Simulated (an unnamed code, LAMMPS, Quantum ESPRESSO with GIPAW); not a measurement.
# Reading the 11B spectrum of a model borate glass

The model is a borate glass of 41 atoms, B14K4O23, relaxed by DFT. Its 11B parameters were calculated by GIPAW (PBE, shifts against BF3·OEt2), field gradients by PAW.

Simulated spectrum: 11B fast MAS, 9.4 T (128.4 MHz), central transition to second order, lines broadened by 1.2 ppm; rigid lattice, with dipolar and J couplings and satellite transitions left out.

δ (ppm), intensity and a bar:
```
     20.5       0.00 
     19.4       0.00 
     18.3       0.00 
     17.2       0.00 
     16.1       0.00 
     15.1       0.01 
     14.0       0.04 #
     12.9       0.08 ##
     11.8       0.14 ####
     10.7       0.24 #######
      9.6       0.32 ##########
      8.5       0.45 #############
      7.4       0.48 ##############
      6.4       0.51 ###############
      6.3       0.51 ###############
      5.2       0.46 ##############
      4.1       0.45 ##############
      3.0       0.45 ##############
      1.9       0.46 ##############
      0.9       0.45 ##############
     -0.2       0.41 ############
     -1.3       0.65 ###################
     -2.2       1.00 ##############################
     -2.4       0.98 ##############################
     -3.5       0.61 ##################
     -4.6       0.21 ######
     -5.7       0.08 ##
     -6.8       0.06 ##
     -7.9       0.04 #
     -9.0       0.03 #
    -10.1       0.02 #
    -11.2       0.01 
    -12.2       0.00 
    -13.3       0.00 
    -14.4       0.00 
    -15.5       0.00 
    -16.6       0.00 
    -17.6       0.00
```

Well-separated maxima, weaker and overlapping ones left out (ppm: height): 6.4: 0.51, -2.2: 1.00.

```csv
line,δ_iso (ppm),span on the shift scale (ppm),|C_Q| (MHz),η_Q
1,16.6,31.4,2.66,0.29
2,15.7,30.5,2.64,0.36
3,13.9,28.7,2.39,0.33
4,13.5,18.4,2.37,0.08
5,13.1,80.1,2.09,1.00
6,13.0,26.3,2.44,0.40
7,12.1,39.3,2.18,0.42
8,12.0,5.5,2.47,0.02
9,11.0,38.8,2.30,0.29
10,10.7,7.1,2.43,0.18
11,10.3,23.3,2.36,0.23
12,-1.1,13.7,0.72,0.94
13,-1.4,17.4,0.75,0.36
14,-2.5,16.2,0.71,0.90
```

Which structural unit stands behind each line?

In the model: B[3]: lines 1, 2, 3, 4, 5, 6, 7, 8, 9, 10, 11; B[4]: lines 12, 13, 14. The classes stand apart in shift or in quadrupolar coupling.

```csv
atom,surroundings,further,mean bond (Å),bridge angle (°),δ_iso (ppm)
B12,B[3],next 3 B,1.377,125,16.6
B2,B[3],next 3 B,1.381,131,15.7
B4,B[3],next 3 B,1.381,134,13.9
B13,B[3],next 3 B,1.371,129,13.5
B10,B[3],next 2 B,1.385,142,13.1
B11,B[3],next 3 B,1.378,135,13.0
B7,B[3],next 3 B,1.379,133,12.1
B14,B[3],next 3 B,1.380,137,12.0
B8,B[3],next 3 B,1.382,134,11.0
B9,B[3],next 3 B,1.370,140,10.7
B1,B[3],next 3 B,1.380,146,10.3
B3,B[4],next 4 B,1.491,135,-1.1
B6,B[4],next 4 B,1.489,133,-1.4
B5,B[4],next 4 B,1.492,144,-2.5
```

Higher coordination shields B: the mean shift drops by 15 ppm for each further neighbour. Planar BO3 has the far larger coupling (P_Q 2.5 against 0.8 MHz), which broadens its line and pulls it towards the narrow BO4 line, the more so the weaker the magnet. A cell this small, quenched at 100 K/ps, samples local units but gives no reliable shares of them. Strain and the lack of motion tend to raise the couplings of tetrahedral and modifier sites above measured ones. The response used a single k-point, (¼, ¼, ¼). In tests on three oxide cells of about 25 atoms that left errors of 1 to 3.5 ppm on Si and Al, under 1 ppm on B, Li and H and 5 to 12 ppm on O (r.m.s., against a shifted 2×2×2 mesh); other nuclei were not tested. Spans missed by up to 10 ppm on Si and Al and by tens of ppm on O, so none are given for anions. The reference line of 11B has a scatter of 0.19 ppm.

Measured cost of this study's runs, whether or not they are used above (PBE, K4B14O23, 41 atoms), on shared hosts:

| program | run | k-mesh | cutoff | hardware | wall time |
| --- | --- | --- | --- | --- | --- |
| unnamed code | SCF and fields at the nuclei | 2×2×2 | 420 eV | 4 threads of Arm Neoverse V1 | 23 s |

Each time is that of one step. Some steps read the files of earlier runs, which need not all be listed here.

[Logs are printed without paths, hosts, clocks, repeated set-up lines and the standing remarks that a program may print on its own settings, such as how far it seeks lower states.]

[Hosts, paths, dates, database ids (printed as entryN), source tags and the programs' standing remarks are cut or masked in the printed files.]

[Where a shifted k mesh is named, it is that of the shielding runs; field gradients and relaxations by the unnamed code can have run on the unshifted mesh.]

[This study's Quantum ESPRESSO runs used a patched development version (8.0dev).]
